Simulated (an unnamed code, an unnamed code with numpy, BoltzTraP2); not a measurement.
## MgSnTe2 (invented, CuAu-ordered zincblende type): |S| of holes against n = N_ionised, fitted and tested on a withheld row

System: MgSnTe2 (invented, CuAu-ordered zincblende type), 1 Mg, 1 Sn and 2 Te in the cell, space group P-4m2. Cell as run: a = 4.790, b = 4.790, c = 7.047 Å, angles 90.0, 90.0, 90.0°, 4 atoms. From the study “What limits the mobility in MgSnTe2 (invented, CuAu-ordered zincblende type)”.

Method: DFT PBE, scalar-relativistic, plane waves, PAW (unnamed code). Settings shared by all rows: cutoff 420 eV. The relaxation-time mobilities include in-scattering, computed again from the inputs after a first pass without it. The continuum model cannot tell whether a carrier traps itself on a few atoms, as holes do in many halides and oxides. Two models stand side by side: the polaron model dresses the carrier and counts polar modes alone, while the relaxation-time model keeps the bare mass and adds acoustic and impurity scattering, so their mobilities need not agree. Hellwarth's formula also reads low where kT is well under the phonon energy, by about 3kT/2ħω. These are closed-form models on parabolic, isotropic bands, good for trends.

Parabolic valleys; elastic rates added, polar scattering with in-scattering (Rode's ladder).

Results; the value marked ? is withheld:

| n = N_ionised (cm⁻³) | \|S\| of holes (μV/K) |
| --- | --- |
| 1.000e15 | 981 |
| 1.000e16 | 783 |
| 1.000e17 | ? |
| 1.000e18 | 406 |
| 1.000e19 | 225 |
| 1.000e20 | 78 |

Q: What |S| of holes should the row at n = N_ionised = 1.000e17 cm⁻³ hold? Fit a suitable law to the other rows.

**Law.** For a non-degenerate semiconductor the Seebeck coefficient moves by (k/e) ln 10 = 198 μV/K for each decade of carriers, a straight line in log10 n. Only rows with |S| over 200 μV/K (a picked bound, near the onset of degeneracy) and past any maximum of |S| are used. In symbols, S = c0 + c1 log10 n, with |S| of holes in μV/K.

**Fit.** Least squares on 4 rows: the means are 17 for log10 n and 598.75 for the value; the sums about the means are Sxx = 10 and Sxy = -1889. So c1 = Sxy/Sxx = -188.9 and c0 = 598.75 − c1 × 17 = 3810.05.

| n = N_ionised (cm⁻³) | log10 n | computed | fit | computed − fit |
| --- | --- | --- | --- | --- |
| 1.000e15 | 15 | 981 | 976.6 | 4.4 |
| 1.000e16 | 16 | 783 | 787.7 | -4.7 |
| 1.000e18 | 18 | 406 | 409.8 | -3.8 |
| 1.000e19 | 19 | 225 | 221.0 | 4.0 |

The slope is -189 μV/K a decade, 95 % of the non-degenerate 198.

**Prediction.** At n = N_ionised = 1.000e17 cm⁻³, log10 n = 17, so the law predicts 598.8 μV/K. The computed value is 590 μV/K, 8.8 below the prediction (1.5 % of it). The row lies between fitted rows, so this is an interpolation. The miss is 2.1 times the rms residual of the fit, 4.3.

Wall times in the study that this comes from, which may hold more runs than are used here (MgSnTe2, 4 atoms), all on 2 threads of Intel Xeon 6975P-C (Granite Rapids), shared host:

| program | run | level | k-mesh | cutoff | dense mesh | runs | wall time |
| --- | --- | --- | --- | --- | --- | --- | --- |
| unnamed code | SCF | PBE | 4×4×4 | 420 eV | – | 1 | 3.1 s |
| unnamed code | cell relaxation | PBE | 4×4×4 | 420 eV | – | 1 | 8.3 s |
| unnamed code | cell relaxation | PBE | 8×8×6 | 420 eV | – | 2 | 38 to 45 s each |
| unnamed code | SCF, dense-mesh levels and bands, from a saved state | PBE | 8×8×6 | 420 eV | 12×12×8 | 1 | 25 s |
| unnamed code | SCF and states at listed k-points, from a saved state | PBE | 8×8×6 | 420 eV | – | 3 | 8.9 to 35 s each |
| BoltzTraP2 | BoltzTraP2 interpolation and integration | PBE | – | – | 12×12×8 | 1 | 4.5 s |
| unnamed code | relaxation of atoms and states at listed k-points | PBE | 6×6×4 | 420 eV | – | 6 | 12 to 23 s each |
| unnamed code | SCF | PBE | 6×6×4 | 420 eV | – | 1 | 5.1 s |
| unnamed code | DFPT phonons | PBE | 8×8×6 | 420 eV | – | 1 | 5.6 min |
| unnamed code | SCF | PBE, spin-orbit | 8×8×6 | 420 eV | – | 1 | 47 s |
| unnamed code | SCF, dense-mesh levels and bands, from a saved state | PBE, spin-orbit | 8×8×6 | 420 eV | 10×10×8 | 1 | 2.4 min |
| unnamed code | SCF and states at listed k-points, from a saved state | PBE, spin-orbit | 8×8×6 | 420 eV | – | 3 | 52 s to 3.9 min each |
| BoltzTraP2 | BoltzTraP2 interpolation and integration | PBE, spin-orbit | – | – | 10×10×8 | 1 | 3.3 s |

[Hosts, paths, dates, database ids (printed as entryN), source tags and the programs' standing remarks are cut or masked in the printed files.]
